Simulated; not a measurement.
# SrTeSe4 (built on the sites of a database entry of SrSO4): a soft mode frozen in, part 2 of 3

Which phase does SrTeSe4 (built on the sites of a database entry of SrSO4) fall into along its unstable mode, and how much energy does it gain?

DFT PBEsol, scalar-relativistic, plane waves, PAW.

So far, highest frequency on the path or at a solved wavevector (cm⁻¹): step 2 (response at finite wavevector) 232. Also lowest frequency on the path (cm⁻¹): step 2 -122.

The structure was built from a prototype and need not be the compound's stable phase.

**5. Energy along the mode, all amplitudes (two of the runs are shown above)**

An imaginary frequency means negative curvature, so the energy should fall and then rise again as anharmonic terms take over.

This step gave:

```yaml
depth_at_the_lowest_point_sampled: 213.4 meV/atom
largest_atomic_shift_at_that_point: 0.6 Å
```

Table of energy from the parent by largest atomic shift:

| largest atomic shift (Å) | energy from the parent (meV/atom) |
| --- | --- |
| 0.000 | 0 |
| 0.040 | -2.40 |
| 0.080 | -9.28 |
| 0.140 | -26.4 |
| 0.220 | -57.6 |
| 0.320 | -103 |
| 0.450 | -160 |
| 0.600 | -213 |

Displacement at unit largest shift by atom:

| atom | x (Å) | y (Å) | z (Å) | size |
| --- | --- | --- | --- | --- |
| Sr1 | 0.000 | 0.000 | 0.000 | 0.000 |
| Te2 | 0.000 | 0.000 | 0.000 | 0.000 |
| Se3 | 0.000 | -0.707 | 0.707 | 1.000 |
| Se4 | 0.000 | 0.707 | -0.707 | 1.000 |
| Se5 | 0.000 | 0.707 | 0.707 | 1.000 |
| Se6 | 0.000 | -0.707 | -0.707 | 1.000 |

The lowest of the steps tried is the last one, at 0.6 Å, 213 meV/atom below the parent; the bottom of the well need not coincide with a step.

**6. Relaxing from the distorted cell**

Starting from the lowest point found, all atoms and the cell are let go, so that strain and other modes of the same symmetry can join in.

input.yaml reads:

```yaml
crystal:
  lattice:
    - [0.0, 5.0184205995, 5.0184205995]
    - [5.0184205995, 0.0, 5.0184205995]
    - [5.0184205995, 5.0184205995, 0.0]
  atoms:
    - { symbol: Sr, position: [0.5, 0.5, 0.5] }
    - { symbol: Te, position: [0.0, 0.0, 0.0] }
    - { symbol: Se, position: [0.8574277345, 0.9419690877, 0.7728863812] }
    - { symbol: Se, position: [0.4277167966, 0.7728863812, 0.9419690877] }
    - { symbol: Se, position: [0.9419690877, 0.4277167966, 0.8574277345] }
    - { symbol: Se, position: [0.7728863812, 0.8574277345, 0.4277167966] }
kpoints:
  mp_grid: { grid: [6, 6, 6] }
hamiltonian:
  xc: pbesol
scf:
  occupations: { method: methfessel_paxton, width: 0.2 }
output:
  forces: true
  stress: true
  eigenvalues: true
  write_density: true
  write_potential: true
  elf: true
  volumetric_format: npy
relax:
  adjacent_minimum: "off"
  f_tol: 0.002
  max_steps: 120
  cell: { stress_tol: 0.03 }
```

Started as:

```
$ dft run input.yaml --threads 8 --pin off --max-ram 14336MiB --backend cpu --events-out ev --progress --plain --runs-dir out
```

Numbers of over 12 decimals in the logs are rounded to 6 here.

The log of the run:

```text
[...]
Crystal: 6 atoms, lattice volume = 252.773 Å³
Basis set: ecut = 420 eV, 4957 PW (Γ), exchange–correlation on 96×96×96 points (8 copies of the dense FFT grid, shifted against one another)
Bands: 54, of which v1, the nominal top of the filled ones, is band 45 counted from 1 (44 counted from 0)
Symmetry: 4 space group operations
[...]
k-points: 36 of 216 (time reversal used)
[...]
SCF iter   1: F=—  HF=-32091.815678 eV  |F-HF|=—  |Δ(HF+E_count)|=         —  Δρ=2.21e-3  dr2=1.29e-2  ethr=1.77e-3  ⟨swp⟩=7.8  Hψ=8043  notcnv=0
[...]
SCF iter   8: F=-32091.820097 eV  HF=-32091.820097 eV  |F-HF|=1.32e-7  |Δ(HF+E_count)|=   1.18e-6  S|Δr|=    0.00e0  Δρ=3.35e-6  dr2=8.43e-8  ethr=1.11e-10  ⟨swp⟩=13.1  Hψ=16105  notcnv=0
SCF 1 converged in 8 iterations: F = -32091.820097 eV  dr2 = 8.43e-8
[...]
relax step   1: F+E_penalty+E_count = -32091.82009714 eV  Δ(F+E_penalty+E_count) = +0.000e0 eV  max|allowed force component| = 4.404e-1 eV/Å  Δτ_max = 0.0000 Å  P = -2.991 GPa  Ω = 252.773 Å³  (8 SCF iters, dr2 threshold 1.00e-7 eV, accepted)
Crystal: 6 atoms, lattice volume = 231.397 Å³
Basis set: ecut = 420 eV, 4549 PW (Γ), exchange–correlation on 96×96×96 points (8 copies of the dense FFT grid, shifted against one another)
[...]
SCF iter   8: F=-32092.583573 eV  HF=-32092.583573 eV  |F-HF|=1.73e-7  |Δ(HF+E_count)|=   1.91e-6  S|Δr|=    0.00e0  Δρ=3.53e-6  dr2=5.20e-8  ethr=6.67e-10  ⟨swp⟩=14.7  Hψ=16107  notcnv=0
SCF 2 converged in 8 iterations: F = -32092.583573 eV  dr2 = 5.20e-8
  Residual-converged pass: ⟨swp⟩=1.0  Hψ=2089  notcnv=0  max |occ|·‖R‖ = 7.0e-9 eV (tolerance 1.0e-8 eV)  dr2=5.20e-8  dr2_onsite=4.23e-9  max |Δocc| = 1.8e-11
[...]
relax step   2: F+E_penalty+E_count = -32092.58357321 eV  Δ(F+E_penalty+E_count) = -7.635e-1 eV  max|allowed force component| = 3.875e-1 eV/Å  Δτ_max = 0.1955 Å  P = -2.210 GPa  Ω = 231.397 Å³  energy of the carried Pulay correction = +1.380e-3 eV  (8 SCF iters, dr2 threshold 6.00e-7 eV, accepted)
Crystal: 6 atoms, lattice volume = 211.589 Å³
Basis set: ecut = 420 eV, 4143 PW (Γ), exchange–correlation on 96×96×96 points (8 copies of the dense FFT grid, shifted against one another)
[...]
SCF iter   7: F=-32093.243527 eV  HF=-32093.243526 eV  |F-HF|=8.38e-7  |Δ(HF+E_count)|=   6.33e-6  S|Δr|=    0.00e0  Δρ=9.80e-6  dr2=4.43e-7  ethr=6.67e-10  ⟨swp⟩=16.0  Hψ=19608  notcnv=0
SCF 3 converged in 7 iterations: F = -32093.243527 eV  dr2 = 4.43e-7
[...]
relax step   3: F+E_penalty+E_count = -32093.24352691 eV  Δ(F+E_penalty+E_count) = -6.600e-1 eV  max|allowed force component| = 2.930e-1 eV/Å  Δτ_max = 0.1957 Å  P = -1.376 GPa  Ω = 211.589 Å³  energy of the carried Pulay correction = +2.863e-3 eV  (7 SCF iters, dr2 threshold 6.00e-7 eV, accepted)
[... from here on, the SCF cycles and remarks between the steps are left out ...]
relax step   4: F+E_penalty+E_count = -32093.61210435 eV  Δ(F+E_penalty+E_count) = -3.686e-1 eV  max|allowed force component| = 1.819e-1 eV/Å  Δτ_max = 0.1579 Å  P = -0.814 GPa  Ω = 197.214 Å³  energy of the carried Pulay correction = +4.093e-3 eV  (8 SCF iters, dr2 threshold 6.00e-7 eV, accepted)
relax step   5: F+E_penalty+E_count = -32093.72867122 eV  Δ(F+E_penalty+E_count) = -1.166e-1 eV  max|allowed force component| = 1.701e-1 eV/Å  Δτ_max = 0.1149 Å  P = +0.745 GPa  Ω = 186.996 Å³  energy of the carried Pulay correction = +5.062e-3 eV  (8 SCF iters, dr2 threshold 6.00e-7 eV, accepted)
relax step   6: F+E_penalty+E_count = -32093.75238983 eV  Δ(F+E_penalty+E_count) = -2.372e-2 eV  max|allowed force component| = 1.308e-1 eV/Å  Δτ_max = 0.0608 Å  P = +0.507 GPa  Ω = 183.641 Å³  energy of the carried Pulay correction = +5.399e-3 eV  (7 SCF iters, dr2 threshold 6.00e-7 eV, accepted)
relax step   7: F+E_penalty+E_count = -32093.78475324 eV  Δ(F+E_penalty+E_count) = -3.236e-2 eV  max|allowed force component| = 5.321e-2 eV/Å  Δτ_max = 0.0676 Å  P = +0.171 GPa  Ω = 188.236 Å³  energy of the carried Pulay correction = +4.940e-3 eV  (6 SCF iters, dr2 threshold 6.00e-7 eV, accepted)
relax step   8: F+E_penalty+E_count = -32093.78635353 eV  Δ(F+E_penalty+E_count) = -1.600e-3 eV  max|allowed force component| = 2.817e-2 eV/Å  Δτ_max = 0.0176 Å  P = -0.295 GPa  Ω = 190.080 Å³  energy of the carried Pulay correction = +4.760e-3 eV  (6 SCF iters, dr2 threshold 1.77e-7 eV, accepted)
relax step   9: F+E_penalty+E_count = -32093.78876929 eV  Δ(F+E_penalty+E_count) = -2.416e-3 eV  max|allowed force component| = 8.176e-3 eV/Å  Δτ_max = 0.0167 Å  P = +0.012 GPa  Ω = 189.253 Å³  energy of the carried Pulay correction = +4.840e-3 eV  (6 SCF iters, dr2 threshold 3.40e-7 eV, accepted)
relax step  10: F+E_penalty+E_count = -32093.78886924 eV  Δ(F+E_penalty+E_count) = -9.995e-5 eV  max|allowed force component| = 1.935e-3 eV/Å  Δτ_max = 0.0022 Å  P = +0.006 GPa  Ω = 189.105 Å³  energy of the carried Pulay correction = +4.855e-3 eV  (6 SCF iters, dr2 threshold 4.18e-9 eV, accepted)
relax step  11: F+E_penalty+E_count = -32093.78608959 eV  Δ(F+E_penalty+E_count) = +2.780e-3 eV  max|allowed force component| = 2.047e-3 eV/Å  Δτ_max = 0.0000 Å  P = -0.001 GPa  Ω = 189.105 Å³  stress off target by 5.49e-3 GPa  SCF on the basis re-selected at this cell (its energy is not comparable with the rows above)  (7 SCF iters)
relax step  12: F+E_penalty+E_count = -32093.78609316 eV  Δ(F+E_penalty+E_count) = -3.570e-6 eV  max|allowed force component| = 2.885e-4 eV/Å  Δτ_max = 0.0008 Å  P = -0.005 GPa  Ω = 189.105 Å³  (6 SCF iters, dr2 threshold 2.62e-10 eV, accepted)
[...]
SCF iter   7: F=-32093.786093 eV  HF=-32093.786093 eV  |F-HF|=1.46e-11  |Δ(HF+E_count)|=  1.82e-11  S|Δr|=    0.00e0  Δρ=1.20e-7  dr2=1.98e-11  ethr=1.00e-12  ⟨swp⟩=6.8  Hψ=8530  notcnv=0
SCF 13 converged in 7 iterations: F = -32093.786093 eV  dr2 = 1.98e-11
relax step  13: F+E_penalty+E_count = -32093.78609316 eV  Δ(F+E_penalty+E_count) = -2.547e-11 eV  max|allowed force component| = 2.873e-4 eV/Å  Δτ_max = 0.0000 Å  P = -0.005 GPa  Ω = 189.105 Å³  stress off target by 8.48e-3 GPa  SCF on the basis re-selected at this cell (its energy is not comparable with the rows above)  (7 SCF iters)
basis re-selected at this cell: Δ(F+E_penalty+E_count) = -2.547e-11 eV, ΔP = -0.000 GPa vs the last step (what re-selecting the basis moved, of the pressure what is left beyond the Pulay correction that the steps carried, after the strain that the cell walked since its last selection, with what the two solves' SCF thresholds leave and, on support functions, any second-order correction that the steps lacked; it is no  [...]
SCF converged after 7 iterations
[...]
Free energy (F): -32093.786093 eV
[...]
Internal energy: -32093.786239 eV  (E = F + TS)
E sigma→0 (E₀):  -32093.786130 eV
Entropy (-TS):   0.000146 eV (0.024 meV/atom)
Fermi energy:    6.812175 eV
[...]
--- Forces (eV/Å), atoms counted from 1 ---
  atom   1  Sr    -0.00000000     0.00000000     0.00000000
  atom   2  Te     0.00000000     0.00000000    -0.00000000
  atom   3  Se    -0.00019887     0.00000535    -0.00028728
  atom   4  Se    -0.00019887    -0.00000535     0.00028728
  atom   5  Se     0.00019887    -0.00028728    -0.00000535
  atom   6  Se     0.00019887     0.00028728     0.00000535
  max |Σ_I F_I| component: 8.80e-17 eV/Å
--- Stress (GPa, compression-positive) ---
       -0.008484       0.000000       0.000000
        0.000000      -0.003779      -0.000000
        0.000000       0.000000      -0.003779
  P = ⅓ Tr σ = -0.0053 GPa (-0.053 kbar)
--- Band table (eV; the first three rows and the last of 36) ---
  k-point 0: bands = [... 41 lower, 5.2942, 5.9548, 6.1819, 6.1819, 7.4545, 8.6632, 9.2899, 9.2899, ... 5 higher]
  k-point 1: bands = [... 41 lower, 5.2160, 5.5579, 6.0598, 6.1741, 7.6990, 8.6151, 9.0589, 9.2518, ... 5 higher]
  k-point 2: bands = [... 41 lower, 4.9139, 5.2328, 5.8218, 6.1071, 7.7487, 8.6545, 8.9223, 9.2024, ... 5 higher]
  k-point 35: bands = [... 41 lower, 5.0752, 5.5151, 5.6862, 5.8082, 7.2796, 8.4928, 8.5893, 9.1961, ... 5 higher]
--- Relaxed structure (11 steps of the walk, 11 accepted, 2 SCFs on fresh bases) ---
  F+E_penalty+E_count = -32093.78609316 eV   max|allowed force component| = 2.873e-4 eV/Å   (the final SCF, on the basis selected at the relaxed cell)
  cell:  # Å, volume = 189.1049 Å³
    - [0, 4.906330, 4.906330]
    - [3.927889, 0, 4.906330]
    - [3.927889, 4.906330, 0]
  atoms:
    - { symbol: Sr, position: [0.5, 0.500000, 0.5] }
    - { symbol: Te, position: [-4.6539586182325035e-19, 0, -4.581943784681515e-19] }
    - { symbol: Se, position: [0.906959, 0.962140, 0.670707] }
    - { symbol: Se, position: [0.460194, 0.670707, 0.962140] }
    - { symbol: Se, position: [0.962140, 0.460194, 0.906959] }
    - { symbol: Se, position: [0.670707, 0.906959, 0.460194] }
```

Run time: 54 s. Hardware: 8 threads of Intel Xeon Platinum 8488C (Sapphire Rapids), shared host; peak memory 1.2 GiB; 6.7 min of CPU time.

The steps of the relaxation:

| step | energy less that of the first step (eV) | largest force component (eV/Å) | pressure (GPa) | volume (Å³) |
| --- | --- | --- | --- | --- |
| 1 | 0.0000 | 0.4404 | -2.99 | 252.77 |
| 2 | -0.7635 | 0.3875 | -2.21 | 231.40 |
| 3 | -1.4234 | 0.2930 | -1.38 | 211.59 |
| 4 | -1.7920 | 0.1819 | -0.81 | 197.21 |
| 5 | -1.9086 | 0.1701 | 0.75 | 187.00 |
| 6 | -1.9323 | 0.1308 | 0.51 | 183.64 |
| 7 | -1.9647 | 0.0532 | 0.17 | 188.24 |
| 8 | -1.9663 | 0.0282 | -0.29 | 190.08 |
| 9 | -1.9687 | 0.0082 | 0.01 | 189.25 |
| 10 | -1.9688 | 0.0019 | 0.01 | 189.10 |
| 11* | -1.9660 | 0.0020 | 0.00 | 189.10 |
| 12 | -1.9660 | 0.0003 | -0.01 | 189.10 |
| 13* | -1.9660 | 0.0003 | -0.01 | 189.10 |

Relaxation steps marked * repeat the geometry before them on a plane-wave basis chosen anew for their cell, so energy and pressure can jump there.

Forces are held to the 4 operations that the run works with; a distortion that breaks them can't arise in this run.

| cell as run | before | after | change |
| --- | --- | --- | --- |
| a (Å) | 7.097 | 6.939 | -2.2 % |
| b (Å) | 7.097 | 6.285 | -11.4 % |
| c (Å) | 7.097 | 6.285 | -11.4 % |
| α (°) | 60.00 | 67.01 | +11.7 % |
| β (°) | 60.00 | 56.50 | -5.8 % |
| γ (°) | 60.00 | 56.50 | -5.8 % |
| volume (Å³/atom) | 42.13 | 31.52 | -25.2 % |

The atoms that moved most (Å, as changes of fractional coordinates times the final cell):

| atom | dx | dy | dz | length |
| --- | --- | --- | --- | --- |
| Se4 | -0.322 | 0.258 | -0.342 | 0.536 |
| Se6 | 0.322 | -0.342 | -0.258 | 0.536 |
| Se3 | -0.322 | -0.258 | 0.342 | 0.536 |
| Se5 | 0.322 | 0.342 | 0.258 | 0.536 |

Final coordinates:

```xyz
6
Lattice="0.0000 4.9063 4.9063 3.9279 0.0000 4.9063 3.9279 4.9063 0.0000" Properties=species:S:1:pos:R:3 pbc="T T T"
Sr    3.9279    4.9063    4.9063
Te    0.0000    0.0000    0.0000
Se    6.4136    7.7405    9.1704
Se    6.4136    6.9784    5.5486
Se    5.3700    9.1704    6.9784
Se    5.3700    5.5486    7.7405
```

Numbers from this step:

```yaml
pressure: -0.005347 GPa
volume_per_atom: 31.52 Å³
gap_on_the_k_mesh: 0.9147 eV
```

ELF in the ac plane of the cell as run, not the conventional one, at fractional y = 0.962, with atoms of Te and Se within 0.2 Å of it. It is the smooth field of the valence electrons, not physical close to the nuclei.

Ten even steps from '_' (0.01) to '@' (0.86), each cell a mean:
```
____--++++--==++==..__..==++====++++--
==::==++++----====::__..++%%%%##****++
**++++++++--::----..____==@@@@@@%%##**
******++==::....::....__::##@@@@##****
##**++==--..__..::::--::..++%%%%++--++
####++--..____..==++****==--**##++::==
%%@@##==..____--**%%%%%%%%**==**##++++
@@@@@@**::____==##@@%%##%%@@##==++##%%
@@@@@@%%==____--%%@@@@**++##%%**--++%%
##%%@@##==..__..**@@@@%%==++####==::==
::==++==::______==##@@@@##**####++::..
____....________..==##%%%%####**++--..
::..______________..--++**********++==
++==::________________..::--++****++++
==++==::........__________..--++++==--
..--++==::::----..__________::++++--..
____==++==--====::______......--++==__
```
Columns run along a (6.9 Å), rows up along c (6.3 Å). Atoms in or near the plane, at fractional coordinates: Te at (0.00, 0.00), Se at (0.91, 0.67).

Valence density in the ac plane of the cell as run, not the conventional one, at fractional y = 0.962, with atoms of Te and Se within 0.2 Å of it. It is the smooth field of the valence electrons, not physical close to the nuclei.

Values in e/Å³, 9 rows by 16 columns, each cell a mean:
```
 6  6  2  0  0  0  0  0  0  0  0  0  0  0  0  2
 1  1  1  0  0  0  0  0  0  0  0  0  1  2  1  1
 1  0  0  0  0  0  0  0  0  0  0  0  1  8 23 10
 2  1  0  0  0  0  0  0  1  1  1  0  0  1  9 11
 1  0  0  0  0  0  0  0  1  5 13  5  1  0  0  1
 0  0  0  0  0  0  0  0  0  1  5  5  1  0  0  0
 0  0  0  0  0  0  0  0  0  0  0  0  1  0  0  0
 1  0  0  0  0  0  0  0  0  0  0  0  0  0  1  2
10  4  1  0  0  0  0  0  0  0  0  0  0  0  2  7
```
Columns run along a (6.9 Å), rows up along c (6.3 Å). Atoms in or near the plane, at fractional coordinates: Te at (0.00, 0.00), Se at (0.91, 0.67).

Electrostatic potential energy in the ac plane of the cell as run, not the conventional one, at fractional y = 0.962, with atoms of Te and Se within 0.2 Å of it. With pseudopotentials it is smooth inside the atoms' cores, unlike the true potential.

Ten even steps from '_' (-14 eV) to '@' (12 eV), each cell a mean:
```
@@@@++..**%%@@@@@@@@@@@@@@@@@@%%**::==
--**--__++%%%%@@@@@@@@@@@@@@%%####++..
--..__::**%%%%@@@@@@@@@@@@%%++::::==++
++**++**##%%@@@@@@@@@@@@@@%%--__..__::
::##%%%%%%%%@@@@@@%%%%@@@@%%--..====..
__++%%@@@@@@@@@@%%##**##%%%%**..--++==
__--%%@@@@@@@@@@%%++....--####==..--==
__--##@@@@@@@@@@%%--__....::**##==____
==**%%@@@@@@@@@@%%++__--==..::##%%**==
%%%%@@@@@@@@@@@@@@##--..==--__==%%%%%%
@@@@@@@@@@@@@@@@@@@@##::__..__::##%%@@
@@@@@@@@@@@@@@@@@@@@@@##--..__--**%%%%
%%%%@@@@@@@@@@@@@@@@@@@@%%**++++****##
==##%%@@@@@@@@@@@@@@@@@@@@%%##**--..::
..::**%%@@@@@@@@@@@@@@@@@@@@%%**....--
@@--::##%%@@@@@@@@@@@@@@@@@@%%**..==@@
@@@@::--##@@@@@@@@@@@@@@@@@@@@##--::@@
```
Columns run along a (6.9 Å; values clipped at the 3rd and 97th percentile), rows up along c (6.3 Å). Atoms in or near the plane, at fractional coordinates: Te at (0.00, 0.00), Se at (0.91, 0.67).

The distorted start has space group I-4; the relaxation ends in I-4.

**7. The new phase in its own primitive cell**

The relaxed structure is symmetrised, reduced to its primitive cell and relaxed tightly, as its phonons need.

input.yaml reads:

```yaml
crystal:
  lattice:
    - [-3.4692993481, 3.4692993481, 3.9278893677]
    - [3.4692993481, -3.4692993481, 3.9278893677]
    - [3.4692993481, 3.4692993481, -3.9278893677]
  atoms:
    - { symbol: Sr, position: [0.5, 0.5, 0.0] }
    - { symbol: Te, position: [0.0, 0.0, 0.0] }
    - { symbol: Se, position: [0.6707067651, 0.0930409854, 0.1309004944] }
    - { symbol: Se, position: [0.962140491, 0.5398062708, 0.8690995056] }
    - { symbol: Se, position: [0.9069590146, 0.037859509, 0.5776657797] }
    - { symbol: Se, position: [0.4601937292, 0.3292932349, 0.4223342203] }
kpoints:
  mp_grid: { grid: [6, 6, 6] }
hamiltonian:
  xc: pbesol
scf:
  occupations: { method: fixed }
output:
  forces: true
  stress: true
  eigenvalues: true
relax:
  adjacent_minimum: "off"
  f_tol: 0.001
  max_steps: 60
  cell: { stress_tol: 0.01 }
```

The log of the run:

```text
[...]
Crystal: 6 atoms, lattice volume = 189.105 Å³
Basis set: ecut = 420 eV, 3729 PW (Γ), exchange–correlation on 90×90×90 points (8 copies of the dense FFT grid, shifted against one another)
Bands: 54, of which v1, the nominal top of the filled ones, is band 45 counted from 1 (44 counted from 0)
Symmetry: 4 space group operations
[...]
k-points: 36 of 216 (time reversal used)
[...]
- [3.4692993481, -3.4692993481, 3.9278893677]
    - [3.4692993481, 3.4692993481, -3.9278893677]
  atoms:
    - { symbol: Sr, position: [0.5, 0.5, 0.0] }
    - { symbol: Te, position: [0.0, 2.7948322650564257e-18, 0.0] }
    - { symbol: Se, position: [0.670706765125, 0.093041, 0.130900494375] }
    - { symbol: Se, position: [0.962140, 0.53980627075, 0.869100] }
    - { symbol: Se, position: [0.9069590146, 0.037860, 0.577665779725] }
    - { symbol: Se, position: [0.460194, 0.329293, 0.422334220275] }
[key lines of the parts left out:]
SCF converged after 7 iterations
Free energy (F): -32093.786105 eV
Fermi energy:    6.364949 eV
P = ⅓ Tr σ = -0.0051 GPa (-0.051 kbar)
```

Run time: 6.3 s. Hardware: 8 threads; peak memory 0.95 GiB.

Little changed from the start: no atom moved by 0.005 Å and no cell edge by 0.1 %.

This step gave:

| Property | Result |
| --- | --- |
| pressure | -0.005142 GPa |
| direct gap on mesh | 1.273 eV |

The largest force component left is 0.29 meV/Å and the pressure is -0.005 GPa, within the tolerances set. The cell now holds 31.52 Å³/atom.

(Part 2 of 3 ends here.)

[Logs are printed without paths, hosts, clocks, repeated set-up lines and the standing remarks that a program may print on its own settings, such as how far it seeks lower states.]

[Hosts, paths, dates, database ids (printed as entryN), source tags and the programs' standing remarks are cut or masked in the printed files.]
